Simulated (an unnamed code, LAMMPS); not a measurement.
# Glassy 62P2O5-14Al2O3-24BaO (mol %) (160 atoms): a short ab initio trajectory, part 2 of 2

Aim: follow glassy 62P2O5-14Al2O3-24BaO (mol %) (160 atoms) for a short time with forces from DFT, then look at structure and electrons in the last frame.

unnamed code; Kohn-Sham DFT, PBE, PAW (set soft_2), plane waves.

The cell: 36 P, 8 Al, 7 Ba and 109 O. The quench rate of 30 K/ps is many orders above laboratory rates. The starting topology of bonds comes from the classical model. Only the Γ point is sampled, in a cell whose shortest periodic width is 13 Å. Spin–orbit coupling is left out.

So far. Step 3 (Dynamics started at 600 K): Mean square displacement from the first frame to the last: P 0.039 Å², Al 0.042 Å², Ba 0.053 Å², O 0.093 Å².

### Step 3. Dynamics started at 600 K (continued)

Mean square displacement against time lag:

```tsv
time lag (fs)	Al (Å²)	Ba (Å²)	O (Å²)	P (Å²)
1.0	5.2e-5	1.6e-5	1.0e-4	6.3e-5
2.0	2.1e-4	6.3e-5	4.2e-4	2.5e-4
3.0	4.6e-4	1.4e-4	9.3e-4	5.6e-4
4.0	8.1e-4	2.5e-4	0.00164	9.9e-4
6.0	0.00178	5.7e-4	0.00362	0.00217
7.0	0.00239	7.7e-4	0.00486	0.00290
8.0	0.00308	0.00101	0.00625	0.00373
10.0	0.00464	0.00158	0.00942	0.00560
11.0	0.00551	0.00191	0.0112	0.00663
12.0	0.00642	0.00228	0.0130	0.00770
13.0	0.00738	0.00267	0.0149	0.00881
15.0	0.00937	0.00356	0.0188	0.0111
16.0	0.0104	0.00405	0.0209	0.0123
17.0	0.0114	0.00458	0.0229	0.0134
19.0	0.0136	0.00571	0.0270	0.0157
20.0	0.0146	0.00633	0.0290	0.0169
21.0	0.0157	0.00697	0.0310	0.0180
22.0	0.0167	0.00765	0.0329	0.0191
24.0	0.0188	0.00909	0.0367	0.0212
25.0	0.0198	0.00985	0.0385	0.0222
26.0	0.0208	0.0106	0.0403	0.0232
28.0	0.0228	0.0123	0.0437	0.0250
29.0	0.0238	0.0132	0.0454	0.0259
30.0	0.0247	0.0141	0.0470	0.0267
32.0	0.0266	0.0159	0.0501	0.0282
```

Over the second half of 63 fs the temperature averages 730 K, rising from about 653 to 760 K (means over the first and last quarter of that half). The conserved energy stays within 0.13 meV/atom, peak to peak. From first frame to last O has the largest mean square displacement, 0.093 Å² at the end; the farthest move is 0.73 Å. The mean temperature of 730 K lies well off the 600 K of the input, so the thermostat hasn't yet brought the run to equilibrium. The run spans 0.06 ps, too short for its means to be equilibrium values.

### Step 4. Distances and neighbours late in the run

The g(r) is a mean over the second half; what follows it is taken at the last frame.

Density 2.88 g/cm³, 14.56 Å³ an atom.

Mean of 17 frames. Pair distribution functions g(r), in bins of 0.2 Å:

```tsv
r (Å)	total	O-O	O-P	O-Al	O-Ba	P-P	P-Al
1.40	0.93	0.00	3.02	0.00	0.00	0.00	0.00
1.60	3.11	0.00	10.01	0.58	0.00	0.00	0.00
1.80	0.76	0.00	0.78	7.66	0.00	0.00	0.00
2.00	0.19	0.00	0.09	2.42	0.00	0.00	0.00
2.20	0.09	0.06	0.05	0.68	0.00	0.00	0.00
2.40	0.93	1.95	0.03	0.00	0.28	0.00	0.00
2.60	1.75	3.42	0.02	0.00	2.69	0.00	0.00
2.80	0.77	1.27	0.06	0.00	2.35	0.28	0.17
3.00	0.66	0.73	0.23	0.00	1.25	2.44	2.16
3.20	0.80	0.68	0.52	0.48	0.63	2.10	5.91
3.40	0.78	0.72	0.77	0.95	0.86	0.45	2.20
3.60	0.83	0.72	1.10	1.08	0.31	0.19	0.92
3.80	1.12	0.67	1.98	1.23	0.36	0.38	0.07
4.00	1.23	0.76	2.00	1.81	1.06	0.53	0.23
4.20	1.15	0.95	1.27	2.12	0.77	1.42	0.42
4.40	1.07	0.98	0.98	1.98	0.98	1.25	1.11
4.60	1.04	1.20	0.77	0.77	1.21	1.20	1.26
4.80	1.08	1.31	0.80	0.64	1.39	1.27	1.13
5.00	1.16	1.44	0.79	0.58	1.48	1.46	1.16
5.20	1.00	1.04	0.81	0.79	1.41	1.42	1.41
5.40	0.95	0.98	0.86	0.76	1.20	0.98	1.38
5.60	0.96	0.94	0.99	0.83	1.00	1.17	1.38
5.80	0.91	0.84	1.08	1.12	0.60	0.66	0.85
6.00	0.93	0.85	1.11	1.20	0.63	0.53	0.99
6.20	1.02	0.92	1.24	1.05	0.78	0.58	0.53
6.40	0.96	0.84	1.06	1.33	0.94	0.97	0.66
```

Bonds by pair of elements; cutoffs follow the first minimum of g(r), held within bounds set by covalent radii, and pairs that aren't listed don't count as bonded:

```tsv
pair A-B	cutoff (Å)	bonds	mean length (Å)	spread (Å)	shortest (Å)	B about A	A about B
O-P	2.11	145	1.56	0.077	1.43	1.33	4.03
O-Al	2.49	37	1.86	0.117	1.70	0.339	4.62
O-Ba	3.29	45	2.81	0.221	2.40	0.413	6.43
```

The cutoff for O-Ba falls short of the minimum of g(r), so counts run low and odd coordinations can be artefacts.

How many atoms have how many bonded neighbours:

```tsv
element	mean	1	2	3	4	5	6	7	8
Al	4.62	0	0	0	3	5	0	0	0
Ba	6.43	0	0	0	0	1	3	2	1
O	2.08	6	89	13	1	0	0	0	0
P	4.03	0	0	0	35	1	0	0	0
```

Bond angles, per cent of each kind in bins of 5°:

```tsv
angle (°)	O-P-O	O-Ba-O	O-Al-O	Ba-O-P	Al-O-P
50–55	0.0	1.6	0.0	0.0	0.0
55–60	0.0	2.4	0.0	0.0	0.0
60–65	0.0	7.2	0.0	0.0	0.0
65–70	0.0	10.4	0.0	0.0	0.0
70–75	0.0	7.2	0.0	0.0	0.0
75–80	0.0	2.4	1.5	0.0	0.0
80–85	0.5	7.2	11.8	0.0	0.0
85–90	0.9	8.0	7.3	2.2	0.0
90–95	1.8	1.6	17.6	4.4	0.0
95–100	8.6	4.0	7.3	11.1	0.0
100–105	13.6	5.6	11.8	0.0	0.0
105–110	27.3	0.8	11.8	2.2	0.0
110–115	29.5	6.4	2.9	2.2	0.0
115–120	12.7	2.4	7.3	4.4	0.0
120–125	4.5	7.2	5.9	4.4	2.7
125–130	0.0	4.8	0.0	15.6	5.4
130–135	0.0	4.0	1.5	15.6	8.1
135–140	0.0	3.2	0.0	11.1	16.2
140–145	0.0	4.8	2.9	13.3	8.1
145–150	0.0	4.0	0.0	4.4	18.9
150–155	0.0	3.2	4.4	0.0	2.7
155–160	0.0	0.0	0.0	6.7	18.9
160–165	0.0	0.8	0.0	2.2	2.7
165–170	0.0	0.0	1.5	0.0	13.5
170–175	0.5	0.8	4.4	0.0	2.7
```

Bond angles (no mean is given where the spread exceeds 20°):

```tsv
angle	count	mean (°)	spread (°)
O-P-O	220	109	8.3
O-Ba-O	125	-	-
O-Al-O	68	-	-
Ba-O-P	45	128	18.7
Al-O-P	37	148	12.8
```

Oxygen atoms by the number of network formers (Si, P, Ge, B, Al, As, Ga) bound to them:

```tsv
network formers bound to O	O atoms	per cent
0	0	0
1	36	33
2	73	67
```

Network units: each former by its oxygen neighbours and how many of them bridge to another former:

```tsv
former	O neighbours	bridging O	atoms
P	4	2	9
P	4	3	18
P	4	4	8
P	5	5	1
Al	4	4	3
Al	5	5	5
```

Bond length by coordination (bonds to H left out):

```tsv
element	coordination	atoms	mean bond length (Å)
Al	4	3	1.78
Al	5	5	1.91
Ba	5	1	2.82
Ba	6	3	2.80
Ba	7	2	2.84
Ba	8	1	2.79
O	1	6	1.47
O	2	89	1.75
O	3	13	2.31
O	4	1	2.68
P	4	35	1.55
P	5	1	1.67
```

Rings of the network by King's shortest-path rule, up to 12 atoms, one path for each pair of neighbours; H, halogens, alkali and alkaline-earth atoms are left out, and the last column divides by all other atoms, bonded or not:

```tsv
ring size (atoms)	rings	per network atom
8	4	0.026
10	9	0.059
12	9	0.059
```

For some of the pairs, g(r) has its first main peak near 2.5 Å (O-O), 1.5 Å (O-P), 1.8 Å (O-Al), 2.7 Å (O-Ba), 3.1 Å (P-P) and 3.2 Å (P-Al). The O-P-O angle averages 109° with a spread of 8°. 67 % of the oxygens bridge two formers (P and Al) and 33 % are non-bridging. The commonest P unit has 4 oxygens, 3 of them shared with other formers (18 of 36 atoms). Rings of 10 and 12 atoms are the most common (41 % each of those counted); sizes run from 8 to 12, where the search stops.

### Step 5. Single point at the last frame

The last frame is solved once more, with the analyses that the dynamics left out.

The input, input.yaml:

```yaml
crystal:
  lattice:
    - [13.25568, 0.0, 0.0]
    - [0.0, 13.25568, 0.0]
    - [0.0, 0.0, 13.25568]
  atoms:
    - { symbol: P, position: [0.28529, 0.14765, 0.53388] }
    - { symbol: P, position: [0.01636, 0.04273, 0.32074] }
    - { symbol: P, position: [0.4065, 0.94977, 0.80976] }
    - { symbol: P, position: [0.09378, 0.94955, 0.78364] }
    - { symbol: P, position: [0.51202, 0.4253, 0.14585] }
    - { symbol: P, position: [0.09927, 0.66431, 0.34033] }
    - { symbol: P, position: [0.67516, 0.8962, 0.37009] }
    - { symbol: P, position: [0.78169, 0.36985, 0.66479] }
    - { symbol: P, position: [0.88384, 0.24182, 0.09857] }
    - { symbol: P, position: [0.5377, 0.11836, 0.09655] }
    - { symbol: P, position: [0.49648, 0.64041, 0.68837] }
    - { symbol: P, position: [0.50996, 0.82896, 0.22463] }
    - { symbol: P, position: [0.82566, 0.77992, 0.23111] }
    - { symbol: P, position: [0.38287, 0.32641, 0.2943] }
    - { symbol: P, position: [0.13271, 0.49184, 0.00035] }
    - { symbol: P, position: [0.10128, 0.68657, 0.10471] }
    - { symbol: P, position: [0.05695, 0.62132, 0.75413] }
    - { symbol: P, position: [0.08685, 0.86697, 0.44186] }
    - { symbol: P, position: [0.00125, 0.02962, 0.0889] }
    - { symbol: P, position: [0.5359, 0.38669, 0.92314] }
    - { symbol: P, position: [0.50476, 0.22337, 0.58928] }
    - { symbol: P, position: [0.69768, 0.48154, 0.40211] }
    - { symbol: P, position: [0.09171, 0.3261, 0.16085] }
    - { symbol: P, position: [0.24622, 0.20794, 0.85974] }
    - { symbol: P, position: [0.34915, 0.98153, 0.16931] }
    - { symbol: P, position: [0.205, 0.47018, 0.6427] }
    - { symbol: P, position: [0.09404, 0.2749, 0.57886] }
    - { symbol: P, position: [0.9083, 0.45981, 0.82753] }
    - { symbol: P, position: [0.42367, 0.62292, 0.19886] }
    - { symbol: P, position: [0.43171, 0.80298, 0.54143] }
    - { symbol: P, position: [0.26035, 0.935, 0.62815] }
    - { symbol: P, position: [0.88271, 0.85276, 0.80493] }
    [... 122 atom lines left out ...]
    - { symbol: O, position: [0.76641, 0.2755, 0.73705] }
    - { symbol: O, position: [0.9883, 0.85802, 0.49276] }
    - { symbol: O, position: [0.70467, 0.63975, 0.89474] }
    - { symbol: O, position: [0.85866, 0.33276, 0.59069] }
    - { symbol: O, position: [0.19175, 0.59835, 0.3772] }
    - { symbol: O, position: [0.31311, 0.29329, 0.90123] }
kpoints:
  mp_grid: { grid: [1, 1, 1] }
hamiltonian:
  xc: pbe
scf:
  occupations: { method: gaussian, width: 0.05 }
output:
  forces: true
  stress: true
  populations: true
  dos:
    method: { smearing: { sigma: 0.08 } }
    de: 0.1
    projected: { site_lists: { Al: [Al], Ba: [Ba], O: [O], P: [P] } }
  eigenvalues: true
  write_density: true
  write_potential: true
  volumetric_format: npy
  elf: true
```

Started as:

```console
dft run input.yaml --threads 4 --pin off --max-ram 8192MiB --backend cpu --events-out ev --progress --plain --runs-dir out
```

Numbers of over 12 decimals in the logs are rounded to 6 here.

What it wrote:

```text
[...]
Crystal: 160 atoms, lattice volume = 2329.196 Å³
Basis set: ecut = 420 eV, 45553 PW (Γ), exchange–correlation on 180×180×180 points (8 copies of the dense FFT grid, shifted against one another)
Bands: 624, of which v1, the nominal top of the filled ones, is band 464 counted from 1 (463 counted from 0)
Symmetry: 1 space group operations
[...]
k-points: 1
[...]
SCF iter   1: F=—  HF=-135087.427147 eV  |F-HF|=—  |Δ(HF+E_count)|=         —  Δρ=3.17e-3  dr2=3.30e-1  ethr=1.77e-3  ⟨swp⟩=7.0  Hψ=3243  notcnv=0  defer=143
[...]
SCF iter  10: F=-135087.383869 eV  HF=-135087.383869 eV  |F-HF|=2.17e-8  |Δ(HF+E_count)|=   1.10e-7  Δρ=1.70e-6  dr2=5.57e-8  ethr=1.08e-11  ⟨swp⟩=31.0  Hψ=7915  notcnv=0
SCF 1 converged in 10 iterations: F = -135087.383869 eV  dr2 = 5.57e-8
[...]
SCF converged after 10 iterations
Free energy (F): -135087.383869 eV
[...]
Internal energy: -135087.383869 eV  (E = F + TS)
E sigma→0 (E₀):  -135087.383869 eV
Fermi energy:    5.557589 eV
[...]
--- Forces (eV/Å), atoms counted from 1 ---
  atom   1  P      0.94715211     0.81669899    -1.40485081
  atom   2  P      0.44947784     2.63356062     3.07357445
  atom   3  P      2.75988483    -0.63061052    -0.02617200
  atom   4  P      1.47888996     3.06269405     1.81619218
  atom   5  P     -0.09578934    -2.06954202     3.43781184
  atom   6  P      2.33982547    -1.59738646     1.52716625
  atom   7  P      1.37453513    -2.42662555    -0.06730525
  atom   8  P      2.04146409    -0.95997551    -0.90972680
  atom   9  P     -1.66080791    -0.24027800     0.69425105
  atom  10  P      0.55467094    -0.64559908     0.83739906
  atom  11  P      0.60335414    -0.43260176    -0.85502768
  atom  12  P      2.55394323     1.08028059    -2.43252214
  atom  13  P      0.93211565     2.66810655    -1.23987167
  atom  14  P     -2.29622121     0.32220231     0.21688699
[...]
atom 159  O     -1.37230869     1.30375016    -0.93987938
  atom 160  O     -0.05991537     2.86249063    -0.19002730
  max |Σ_I F_I| component: 6.37e-5 eV/Å
--- Stress (GPa, compression-positive) ---
        0.334736      -0.125515       0.272040
       -0.125514       0.132995      -0.015933
        0.272042      -0.015939       0.525204
  P = ⅓ Tr σ = 0.3310 GPa (3.310 kbar)
--- Band table (eV) ---
[...]
--- Löwdin populations: 160 sites ---
  site symbol       q [e]
     0      P      2.7073
     1      P      2.7358
     2      P      2.8502
[...]
159      O      6.8087
  spilling = 0.016844 (of n_electrons = 928.000000)
```

The job ended after 67 s (4 threads of Intel Xeon Platinum 8259CL at 2.50GHz (Skylake/Cascade Lake), shared host; peak memory 3.8 GiB; 4.2 min of CPU time).

The run gave:

```yaml
free_energy: -135087.3839 eV
free_energy_per_atom: -844.2961 eV/atom
scf_cycles: 10
pressure: 0.331 GPa
r_m_s_force_component: 1.246 eV/Å
longest_force: 5.732 eV/Å
fermi_energy: 5.558 eV
spacing_of_highest_filled_and_lowest_empty_level: 2.12 eV
spilling_of_the_projection: 0.01684
```

Length of the force by element:

```tsv
element	coordination	atoms	mean length of the force (eV/Å)	spread	least	most
Al	all	8	1.74	0.550	1.13	2.66
Ba	all	7	0.817	0.282	0.212	1.13
O	all	109	1.65	0.856	0.281	5.73
P	all	36	2.80	1.21	0.201	5.22
```

Löwdin charges by element (they lack the spilled electrons, 0.098 e an atom on average):

```tsv
element	coordination	atoms	mean charge (e)	spread	least	most
Al	all	8	1.37	0.0418	1.31	1.45
Ba	all	7	1.82	0.0149	1.80	1.85
O	all	109	-0.800	0.0716	-0.980	-0.694
P	all	36	2.20	0.0467	2.10	2.29
```

States in the cell by windows of 1 eV, zero at the Fermi level; the larger projections on atomic orbitals stand beside the total:

```tsv
from (eV)	to (eV)	total	O p	P p	O s
-10	-9	30.1	20.7	3.5	2.5
-9	-8	41.7	29.9	4.8	4.1
-8	-7	68.7	53.4	6.2	5.8
-7	-6	85.4	72.3	4.7	4.2
-6	-5	91.2	80.8	3.7	2.8
-5	-4	94.8	87.3	2.6	1.5
-4	-3	100.2	94.5	2.2	0.7
-3	-2	49.5	47.3	0.7	0.3
-2	-1	5.5	5.3	0.1	0.0
-1	0	0.5	0.5	0.0	0.0
0	1	0.1	0.0	0.0	0.0
1	2	4.4	0.7	0.7	0.9
2	3	14.9	1.7	1.9	2.2
3	4	35.8	3.5	5.3	3.6
4	5	69.0	7.3	14.3	5.2
```

The curve was stored every 0.10 eV, coarse against its broadening of 0.08 eV, so these counts are rough.

Between -26 and -10 eV lie 346 more states.

The levels nearest the highest filled one (over half full), pooled over k-points and spins:

```tsv
level less the highest filled one (eV)	occupation
-1.21	2
-1.15	2
-1.14	2
-0.611	2
-0.156	2
0	2
2.12	0
2.96	0
3.06	0
3.43	0
3.50	0
3.70	0
```

ELF in the ac plane at fractional y = 0.210, with atoms of P and Al and Ba and O within 0.2 Å of it. It is the smooth field of the valence electrons, not physical close to the nuclei.

Ten even steps from '0' (0.00) to '9' (0.89), each cell a mean:
```
0000000123100000000000000002577531000
0135542233211100002344210000111100000
0368887510132100015787410000000123210
0379889710132100013565211111113688751
0048986447875310000111001112334789960
0112331168889720025776200025764467730
8875100168998510168889720025774112114
9788500013442000168659840012221000038
9778414652002464346787410000000000048
6775368788326988840034210000111000014
1233378578537867852588752015888741000
3554236775334788525888872039999984001
6775101113552122002688751038999995002
2332000036875100000122100004899962000
0000100135642000121003577410134310000
0245421011111100232149889972000000000
0244321015788741011288204993002220000
0000123227988972000169647971158875200
0025789623899961023324788721698897400
0158868840266510379885111002797687410
0037989850001001697478410001357875320
0003677520000001578787410000124412431
0000110000000000134432100003567744431
0000000011100000000000000015788742110
```
Columns run along a (13.3 Å), rows up along c (13.3 Å). Atoms in or near the plane, at fractional coordinates: P at (0.50, 0.59), P at (0.25, 0.86), Al at (0.01, 0.79), Ba at (0.62, 0.30), O at (0.52, 0.14), O at (0.54, 0.69), O at (0.04, 0.66), O at (0.83, 0.20), O at (0.39, 0.57), O at (0.14, 0.17), O at (0.20, 0.57).

Valence density in the ac plane at fractional y = 0.210, with atoms of P and Al and Ba and O within 0.2 Å of it. It is the smooth field of the valence electrons, not physical close to the nuclei.

Values in e/Å³, 13 rows by 16 columns, each cell a mean:
```
0.0 0.0 0.1 0.2 0.3 0.1 0.0 0.0 0.2 0.1 0.0 0.0 0.1 0.1 0.0 0.0
0.1 0.9 2.1 0.6 0.4 0.2 0.0 0.1 0.4 0.3 0.1 0.0 0.0 0.1 0.2 0.1
0.1 0.7 1.2 0.6 1.8 0.5 0.0 0.0 0.2 0.1 0.1 0.2 0.4 0.6 1.1 0.3
1.0 0.5 0.1 0.2 1.7 0.6 0.0 0.3 3.0 1.3 0.1 0.3 0.8 0.3 0.2 0.2
3.9 1.8 0.3 0.4 0.1 0.2 0.4 0.5 2.4 1.0 0.0 0.0 0.1 0.1 0.0 0.3
0.3 0.4 1.7 4.6 0.7 1.5 4.3 0.9 0.8 0.7 0.1 0.1 0.4 0.4 0.1 0.1
0.2 0.2 0.2 0.6 0.4 0.4 0.5 0.2 0.8 1.0 0.1 0.2 1.1 1.1 0.2 0.0
0.1 0.1 0.0 0.1 0.4 0.2 0.0 0.0 0.1 0.1 0.1 0.1 0.3 0.3 0.1 0.0
0.0 0.1 0.1 0.1 0.2 0.3 0.1 0.1 0.2 0.9 1.0 0.4 0.0 0.0 0.0 0.0
0.0 0.1 0.3 0.2 1.2 2.7 0.3 0.1 0.2 1.0 1.0 0.4 0.2 0.9 0.2 0.0
0.1 1.1 4.0 0.5 0.2 0.4 0.1 0.5 2.0 0.4 0.2 0.1 0.9 4.2 0.9 0.1
0.1 0.3 1.0 0.1 0.0 0.0 0.0 0.9 3.4 0.5 0.0 0.0 0.2 0.7 0.6 0.3
0.0 0.0 0.0 0.0 0.0 0.0 0.0 0.1 0.1 0.1 0.0 0.0 0.3 0.6 0.4 0.2
```
Columns run along a (13.3 Å), rows up along c (13.3 Å). Atoms in or near the plane, at fractional coordinates: P at (0.50, 0.59), P at (0.25, 0.86), Al at (0.01, 0.79), Ba at (0.62, 0.30), O at (0.52, 0.14), O at (0.54, 0.69), O at (0.04, 0.66), O at (0.83, 0.20), O at (0.39, 0.57), O at (0.14, 0.17), O at (0.20, 0.57).

Mean Löwdin charges: Al +1.37, Ba +1.82, O -0.80, P +2.20 e (they miss 1.7 % of the electrons, so they add up to more than the cell's charge).

A closer look about O52, which bears the longest force: 11 atoms, nearest first, numbered in the order of the input, with positions taken from that point.

```tsv
atom	x	y	z	distance (Å)	bonds	Löwdin charge (e)	Fx	Fy	Fz (eV/Å)
O52	0.00	0.00	0.00	0.00	2	-0.74	-1.44	-1.04	-5.45
P2	0.13	0.35	1.45	1.50	4	2.26	0.45	2.63	3.07
P19	-0.07	0.18	-1.63	1.64	4	2.19	4.65	1.88	-1.04
O150	0.85	-0.92	1.91	2.28	2	-0.75	1.65	-0.99	-0.02
O115	1.11	1.52	1.57	2.45	2	-0.79	1.09	-0.36	0.07
O103	-1.11	0.63	2.20	2.54	2	-0.91	-1.00	-0.08	0.30
O78	1.42	0.23	-2.14	2.58	2	-0.76	-2.43	-0.16	1.10
O87	-0.91	1.45	-1.96	2.60	2	-0.75	0.19	0.17	0.11
O126	-0.77	-0.95	-2.36	2.66	2	-0.78	-0.93	-1.46	0.47
O131	-1.03	-2.98	0.80	3.26	1	-0.81	-0.39	-0.73	0.30
O101	1.78	2.74	-0.54	3.31	2	-0.77	0.43	0.21	-0.27
```

The column of bonds counts only the pairs O-P within 2.11 Å, O-Al within 2.49 Å, O-Ba within 3.29 Å; other neighbours, such as metal atoms beside each other in a compound, aren't counted, and periodic images can show an atom twice.

### Step 6. Summary of results

```yaml
mean_temperature_second_half: 729.6 K
temperature_swing_second_half: 59.48 K
mean_pressure_second_half: -0.9895 GPa
slope_of_the_conserved_energy_against_time_by_least_squares: -0.1764 meV/atom/ps
free_energy_per_atom: -844.2961 eV/atom
pressure: 0.331 GPa
r_m_s_force_component: 1.246 eV/Å
spacing_of_highest_filled_and_lowest_empty_level: 2.12 eV
wall_time_of_the_2_dft_runs: 24 min
```

**Reading.** Over the second half of 63 fs the temperature averages 730 K, rising from about 653 to 760 K (means over the first and last quarter of that half). The conserved energy stays within 0.13 meV/atom, peak to peak. The mean temperature of 730 K lies well off the 600 K of the input, so the thermostat hasn't yet brought the run to equilibrium. The run spans 0.06 ps, too short for its means to be equilibrium values. 67 % of the oxygens bridge two formers (P and Al) and 33 % are non-bridging. Between filled and empty levels lie 2.12 eV (at Γ alone); a semilocal functional tends to put such gaps too low. In a disordered cell it changes from sample to sample, and tail or defect levels can set it.

Caveats: The pressure of a single frame lacks the kinetic term, about 0.69 GPa here.

[Logs are printed without paths, hosts, clocks, repeated set-up lines and the standing remarks that a program may print on its own settings, such as how far it seeks lower states.]

[Hosts, paths, dates, database ids (printed as entryN), source tags and the programs' standing remarks are cut or masked in the printed files.]
